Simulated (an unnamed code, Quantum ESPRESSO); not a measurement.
# Ti2CS2 MXene, 1 layer: capacitance across a vacuum gap, part 2 of 6

How does the Fermi level of Ti2CS2 MXene, 1 layer move as charge is added against a counter-electrode?

Quantum ESPRESSO 7.5; plane-wave DFT, PBEsol, GBRV ultrasoft pseudopotentials; geometry by the unnamed code with PAW datasets.

So far: The starting structure; Relaxation with the unnamed code.

### Step 3. SCF with pw.x: charge -0.025 e

ESM with bc3 puts vacuum below and a metal electrode at the cell's upper end, z = c/2, which holds the counter charge and sets the zero of potential. tot_charge counts missing electrons, so a negative value adds electrons. The energies and forces that the log prints for charged cells are not used here.

Level of this step: plane-wave DFT, PBEsol, GBRV ultrasoft pseudopotentials (Quantum ESPRESSO 7.5).

The input, q0.in:

```
&control
  prefix = 'q0'
  outdir = './out'
  pseudo_dir = './pseudo'
  calculation = 'scf'
  tprnfor = .true.
/
&system
  ibrav = 0
  nat = 5
  ntyp = 3
  ecutwfc = 40
  ecutrho = 200
  occupations = 'smearing'
  smearing = 'fd'
  degauss = 0.004
  assume_isolated = 'esm'
  esm_bc = 'bc3'
  tot_charge = -0.025
/
&electrons
  conv_thr = 1e-08
  mixing_beta = 0.4
  electron_maxstep = 120
  mixing_mode = 'local-TF'
/
ATOMIC_SPECIES
  S   32.0600  s_pbesol_v1.4.uspp.F.UPF
  Ti  47.8670  ti_pbesol_v1.4.uspp.F.UPF
  C   12.0110  c_pbesol_v1.2.uspp.F.UPF
CELL_PARAMETERS angstrom
  3.19745650607631 0.00000000000000 0.00000000000000
  -1.59872825303815 2.76907856175791 0.00000000000000
  0.00000000000000 0.00000000000000 21.90849201660000
ATOMIC_POSITIONS crystal
  S   0.333333333333 0.666666666667 -0.080271726951
  Ti  0.666666666667 0.333333333333 -0.009853191024
  C   -0.000000000000 -0.000000000000 0.045644373018
  Ti  0.333333333333 0.666666666667 0.101141967583
  S   0.666666666667 0.333333333333 0.171560529416
K_POINTS automatic
  24 24 1 0 0 0
```

Started as:

```
$ OMP_NUM_THREADS=1 mpirun -n 4 pw.x -nk 4 -in q0.in > q0.out
```

The log of the run:

```text
Program PWSCF v.7.5 starts
[citation notice left out]

     Parallel version (MPI & OpenMP), running on       4 processor cores
     Number of MPI processes:                 4
     Threads/MPI process:                     1

     MPI processes distributed on     1 nodes
[...]
Current dimensions of program PWSCF are:
     Max number of different atomic species (ntypx) = 10
     Max number of k-points (npk) =  40000
     Max angular momentum in pseudopotentials (lmaxx) =  4
     Message from routine setup:
     using ibrav=0 with symmetry is DISCOURAGED, use correct ibrav instead

     K-points division:     npool     =       4
     Subspace diagonalization in iterative solution of the eigenvalue problem:
     a serial algorithm will be used

     G-vector sticks info
     --------------------
     sticks:   dense  smooth     PW     G-vecs:    dense   smooth      PW
     Sum         499     397    121                62569    44591    7665

     Using Slab Decomposition

     bravais-lattice index     =            0
     lattice parameter (alat)  =       6.0423  a.u.
     unit-cell volume          =    1309.0282 (a.u.)^3
     number of atoms/cell      =            5
     number of atomic types    =            3
     number of electrons       =        40.02
     number of Kohn-Sham states=           24
     kinetic-energy cutoff     =      40.0000  Ry
     charge density cutoff     =     200.0000  Ry
     scf convergence threshold =      1.0E-08
     mixing beta               =       0.4000
     number of iterations used =            8  local-TF  mixing
     Exchange-correlation= SLA  PW   PSX  PSC
                           (   1   4  10   8   0   0   0)

     Effective Screening Medium Method
     =================================
     Boundary Conditions: Vacuum-Slab-Metal
     total charge in unit cell        =  -0.0250
     grid points for fit at edges     =        4

     celldm(1)=   6.042317  celldm(2)=   0.000000  celldm(3)=   0.000000
     celldm(4)=   0.000000  celldm(5)=   0.000000  celldm(6)=   0.000000

     crystal axes: (cart. coord. in units of alat)
               a(1) = (   1.000000   0.000000   0.000000 )
               a(2) = (  -0.500000   0.866025   0.000000 )
               a(3) = (   0.000000   0.000000   6.851850 )

     reciprocal axes: (cart. coord. in units 2 pi/alat)
               b(1) = (  1.000000  0.577350 -0.000000 )
               b(2) = (  0.000000  1.154701  0.000000 )
               b(3) = (  0.000000 -0.000000  0.145946 )

     PseudoPot. # 1 for S  read from file:
     ./pseudo/s_pbesol_v1.4.uspp.F.UPF
     Pseudo is Ultrasoft + core correction, Zval =  6.0
     Generated by new atomic code, or converted to UPF format
     Using radial grid of  907 points,  6 beta functions with:
                l(1) =   0
                l(2) =   0
                l(3) =   1
                l(4) =   1
                l(5) =   2
                l(6) =   2
     Q(r) pseudized with  8 coefficients,  rinner =    1.300   1.300   1.300
                                                       1.300   1.300

     PseudoPot. # 2 for Ti read from file:
     ./pseudo/ti_pbesol_v1.4.uspp.F.UPF
     Pseudo is Ultrasoft + core correction, Zval = 12.0
     Generated by new atomic code, or converted to UPF format
     Using radial grid of  851 points,  6 beta functions with:
                l(1) =   0
                l(2) =   0
                l(3) =   1
                l(4) =   1
                l(5) =   2
                l(6) =   2
     Q(r) pseudized with  6 coefficients,  rinner =    1.000   1.000   1.000
                                                       1.000   1.000

     PseudoPot. # 3 for C  read from file:
     ./pseudo/c_pbesol_v1.2.uspp.F.UPF
     Pseudo is Ultrasoft + core correction, Zval =  4.0
     Generated by new atomic code, or converted to UPF format
     Using radial grid of  721 points,  4 beta functions with:
                l(1) =   0
                l(2) =   0
                l(3) =   1
                l(4) =   1
     Q(r) pseudized with  8 coefficients,  rinner =    1.100   1.100   1.100

     atomic species   valence    mass     pseudopotential
     S                 6.00    32.06000     S ( 1.00)
     Ti               12.00    47.86700     Ti( 1.00)
     C                 4.00    12.01100     C ( 1.00)

      6 Sym. Ops. (no inversion) found

   Cartesian axes

     site n.     atom                  positions (alat units)
         1        S      tau(   1) = (  -0.0000000   0.5773503  -0.5500098  )
         2        Ti     tau(   2) = (   0.5000000   0.2886751  -0.0675126  )
         3        C      tau(   3) = (   0.0000000   0.0000000   0.3127484  )
         4        Ti     tau(   4) = (  -0.0000000   0.5773503   0.6930096  )
         5        S      tau(   5) = (   0.5000000   0.2886751   1.1755070  )

     number of k points=    61  Fermi-Dirac smearing, width (Ry)=  0.0040
                       cart. coord. in units 2pi/alat
        k(    1) = (   0.0000000   0.0000000   0.0000000), wk =   0.0034722
        k(    2) = (   0.0000000   0.0481125   0.0000000), wk =   0.0208333
        k(    3) = (   0.0000000   0.0962250   0.0000000), wk =   0.0208333
        k(    4) = (   0.0000000   0.1443376   0.0000000), wk =   0.0208333
        k(    5) = (   0.0000000   0.1924501   0.0000000), wk =   0.0208333
        k(    6) = (   0.0000000   0.2405626   0.0000000), wk =   0.0208333
        k(    7) = (   0.0000000   0.2886751   0.0000000), wk =   0.0208333
        k(    8) = (   0.0000000   0.3367877   0.0000000), wk =   0.0208333
        k(    9) = (   0.0000000   0.3849002   0.0000000), wk =   0.0208333
        k(   10) = (   0.0000000   0.4330127   0.0000000), wk =   0.0208333
[...]
k(   61) = (   0.3333333   0.5773503   0.0000000), wk =   0.0069444

     Dense  grid:    62569 G-vectors     FFT dimensions: (  27,  27, 192)

     Smooth grid:    44591 G-vectors     FFT dimensions: (  25,  25, 180)

     Check: negative core charge=   -0.000002

     Initial potential from superposition of free atoms

     starting charge      37.9998, renormalised to      40.0250

     negative rho (up, down):  6.542E-03 0.000E+00
     Starting wfcs are   32 randomized atomic wfcs

     Self-consistent Calculation

     iteration #  1     ecut=    40.00 Ry     beta= 0.40
     Davidson diagonalization with overlap
[...]
iteration #  7     ecut=    40.00 Ry     beta= 0.40
[...]
negative rho (up, down):  3.355E-03 0.000E+00

[...]
total energy              =    -298.24385859 Ry
     estimated scf accuracy    <       0.26583879 Ry

     iteration #  8     ecut=    40.00 Ry     beta= 0.40
[...]
negative rho (up, down):  2.909E-03 0.000E+00

[...]
total energy              =    -298.24569233 Ry
     estimated scf accuracy    <       0.59375565 Ry

     iteration #  9     ecut=    40.00 Ry     beta= 0.40
[...]
negative rho (up, down):  3.011E-03 0.000E+00

[...]
total energy              =    -298.17424831 Ry
     estimated scf accuracy    <       0.26426831 Ry

     iteration # 10     ecut=    40.00 Ry     beta= 0.40
[...]
negative rho (up, down):  2.799E-03 0.000E+00

[...]
total energy              =    -298.18499037 Ry
     estimated scf accuracy    <       0.06837287 Ry

     iteration # 11     ecut=    40.00 Ry     beta= 0.40
[...]
negative rho (up, down):  2.505E-03 0.000E+00

[...]
total energy              =    -298.27936347 Ry
     estimated scf accuracy    <       0.14620199 Ry

     iteration # 12     ecut=    40.00 Ry     beta= 0.40
[...]
negative rho (up, down):  2.532E-03 0.000E+00

[...]
total energy              =    -298.27549157 Ry
     estimated scf accuracy    <       0.25669365 Ry

[... 24 further iterations ...]
     iteration # 37     ecut=    40.00 Ry     beta= 0.40
[...]
negative rho (up, down):  5.595E-03 0.000E+00

[...]
total energy              =    -298.20470265 Ry
     estimated scf accuracy    <       0.00001693 Ry

     iteration # 38     ecut=    40.00 Ry     beta= 0.40
[...]
negative rho (up, down):  5.599E-03 0.000E+00

[...]
total energy              =    -298.20463687 Ry
     estimated scf accuracy    <       0.00000760 Ry

     iteration # 39     ecut=    40.00 Ry     beta= 0.40
[...]
negative rho (up, down):  5.642E-03 0.000E+00

[...]
total energy              =    -298.20458704 Ry
     estimated scf accuracy    <       0.00000143 Ry

     iteration # 40     ecut=    40.00 Ry     beta= 0.40
[...]
negative rho (up, down):  5.637E-03 0.000E+00

[...]
total energy              =    -298.20461805 Ry
     estimated scf accuracy    <       0.00000386 Ry

     iteration # 41     ecut=    40.00 Ry     beta= 0.40
[...]
negative rho (up, down):  5.636E-03 0.000E+00

[...]
total energy              =    -298.20462965 Ry
     estimated scf accuracy    <       0.00000006 Ry

     iteration # 42     ecut=    40.00 Ry     beta= 0.40
[...]
c_bands:  2 eigenvalues not converged
     c_bands:  4 eigenvalues not converged
     c_bands:  1 eigenvalues not converged
     c_bands:  2 eigenvalues not converged
     c_bands:  1 eigenvalues not converged
     c_bands:  2 eigenvalues not converged
     c_bands:  3 eigenvalues not converged
     c_bands:  1 eigenvalues not converged
[...]
negative rho (up, down):  5.644E-03 0.000E+00

[...]
total energy              =    -298.20463021 Ry
     estimated scf accuracy    <       0.00000121 Ry

     iteration # 43     ecut=    40.00 Ry     beta= 0.40
[...]
negative rho (up, down):  5.648E-03 0.000E+00

[...]
total energy              =    -298.20461924 Ry
     estimated scf accuracy    <       0.00000033 Ry

     iteration # 44     ecut=    40.00 Ry     beta= 0.40
[...]
c_bands:  1 eigenvalues not converged
[...]
negative rho (up, down):  5.645E-03 0.000E+00

[...]
total energy              =    -298.20462509 Ry
     estimated scf accuracy    <       0.00000012 Ry

     iteration # 45     ecut=    40.00 Ry     beta= 0.40
[...]
negative rho (up, down):  5.643E-03 0.000E+00

[...]
total energy              =    -298.20462634 Ry
     estimated scf accuracy    <       0.00000006 Ry

     iteration # 46     ecut=    40.00 Ry     beta= 0.40
[...]
negative rho (up, down):  5.647E-03 0.000E+00

[...]
End of self-consistent calculation

          k = 0.0000 0.0000 0.0000 (  5531 PWs)   bands (ev):

   -59.5469 -59.5068 -36.0257 -35.7994 -35.7994 -35.7924 -35.7651 -35.7651
   -16.2611 -16.0053 -13.3611  -8.0481  -5.8813  -5.4945  -5.4945  -3.7916
    -3.7916  -3.7604  -2.1944  -2.1929  -1.9833  -1.8620  -1.8606  -0.9852

          k = 0.0000 0.0481 0.0000 (  5525 PWs)   bands (ev):

   -59.5463 -59.5064 -36.0243 -35.8090 -35.8008 -35.7874 -35.7688 -35.7656
   -16.2365 -15.9852 -13.3503  -8.0160  -5.9848  -5.4840  -5.3998  -4.0748
    -3.7949  -3.5669  -2.4497  -2.3810  -2.0598  -1.7104  -1.6601  -0.9778

          k = 0.0000 0.0962 0.0000 (  5527 PWs)   bands (ev):

   -59.5445 -59.5054 -36.0203 -35.8266 -35.8048 -35.7855 -35.7776 -35.7673
   -16.1639 -15.9256 -13.3186  -7.9210  -6.1746  -5.4542  -5.2375  -4.4382
    -3.8085  -3.4676  -2.9382  -2.6650  -2.1387  -1.5451  -1.4687  -0.9376

          k = 0.0000 0.1443 0.0000 (  5543 PWs)   bands (ev):

   -59.5416 -59.5037 -36.0141 -35.8500 -35.8111 -35.8001 -35.7784 -35.7701
   -16.0460 -15.8286 -13.2674  -7.7668  -6.3704  -5.4106  -5.0966  -4.8370
    -3.8415  -3.6070  -3.3840  -2.9292  -2.2728  -1.4634  -1.3442  -0.8644

          k = 0.0000 0.1925 0.0000 (  5563 PWs)   bands (ev):

   -59.5377 -59.5016 -36.0066 -35.8781 -35.8223 -35.8191 -35.7777 -35.7739
   -15.8878 -15.6978 -13.1988  -7.5605  -6.5490  -5.3629  -5.2925  -4.9659
    -4.2030  -3.9033  -3.5095  -3.1445  -2.4603  -1.4101  -1.2497  -0.7602

          k = 0.0000 0.2406 0.0000 (  5581 PWs)   bands (ev):

   -59.5332 -59.4992 -35.9995 -35.9094 -35.8465 -35.8282 -35.7785 -35.7780
   -15.6964 -15.5385 -13.1154  -7.3165  -6.6966  -5.7252  -5.3242  -4.9969
    -4.7754  -3.9909  -3.6648  -3.3010  -2.6714  -1.3387  -1.1587  -0.6601

[...]
the Fermi energy is    -3.0445 ev

!    total energy              =    -298.20462409 Ry
     estimated scf accuracy    <          8.0E-09 Ry
     smearing contrib. (-TS)   =      -0.00086169 Ry
     internal energy E=F+TS    =    -298.20376240 Ry

     The total energy is F=E-TS. E is the sum of the following terms:
     one-electron contribution =  -21464.78014975 Ry
     hartree contribution      =   10728.88552585 Ry
     xc contribution           =     -56.04666359 Ry
     ewald contribution        =   10493.73752510 Ry

     convergence has been achieved in  46 iterations

     negative rho (up, down):  5.647E-03 0.000E+00

     Forces acting on atoms (cartesian axes, Ry/au):

     atom    1 type  1   force =     0.00000000   -0.00000000    0.01157911
     atom    2 type  2   force =    -0.00000000   -0.00000000    0.00194357
     atom    3 type  3   force =     0.00000000   -0.00000000    0.00112244
     atom    4 type  2   force =     0.00000000   -0.00000000   -0.00395735
     atom    5 type  1   force =     0.00000000   -0.00000000   -0.01042767

     Total force =     0.016233     Total SCF correction =     0.000348

[...]
=------------------------------------------------------------------------------=
   JOB DONE.
=------------------------------------------------------------------------------=
[...]
```

Read from the output:

```
Fermi energy                                                   : -3.045 eV
vacuum line at the lower end of the cell, over the Fermi level : 6.200 eV
slope of the potential above                                   : -0.5103 eV/Å
vacuum line at the upper end of the cell, over the Fermi level : 3.045 eV
```

Electrostatic potential energy of an electron; zero at the Fermi level. Table of potential energy, planar mean by z:

```csv
z (Å),"potential energy, planar mean (eV)"
-10.5,6.20
-10.0,6.20
-9.5,6.20
-9.0,6.20
-8.5,6.20
-8.0,6.20
-7.5,6.20
-7.0,6.20
-6.5,6.20
-6.0,6.20
-5.5,6.20
-5.0,6.20
-4.5,6.19
-4.0,6.16
-3.5,6.01
-3.0,5.22
-2.5,1.44
-2.0,-9.81
-1.5,-10.7
-1.0,-4.47
-0.5,-12.8
0.0,-14.2
0.5,-6.08
1.0,-8.15
1.5,-6.04
2.0,-14.1
2.5,-12.8
3.0,-4.52
3.5,-10.7
4.0,-9.89
4.5,1.33
5.0,5.02
5.5,5.60
6.0,5.52
6.5,5.31
7.0,5.06
7.5,4.81
8.0,4.55
8.5,4.30
9.0,4.04
9.5,3.79
10.0,3.53
10.5,3.28
```

The run needed 46 iterations to bring the estimated error under 1e-08 Ry.

Inside the slab this potential holds the local part of the pseudopotentials, which can be repulsive at the nuclei; only its value in the vacuum has a meaning of its own.

Gauss's law asks for a slope of 180.95 q/A = -0.511 eV/Å in the gap; the run gives -0.510.

(Continued in part 3 of 6.)

[Logs are printed without paths, hosts, clocks, repeated set-up lines and the standing remarks that a program may print on its own settings, such as how far it seeks lower states.]

[Hosts, paths, dates, database ids (printed as entryN), source tags and the programs' standing remarks are cut or masked in the printed files.]

[Maps of the electrostatic potential energy from the unnamed code leave out the sawtooth potential of an applied field or a dipole correction, so their vacuum need not be flat; planar profiles and work functions include it.]
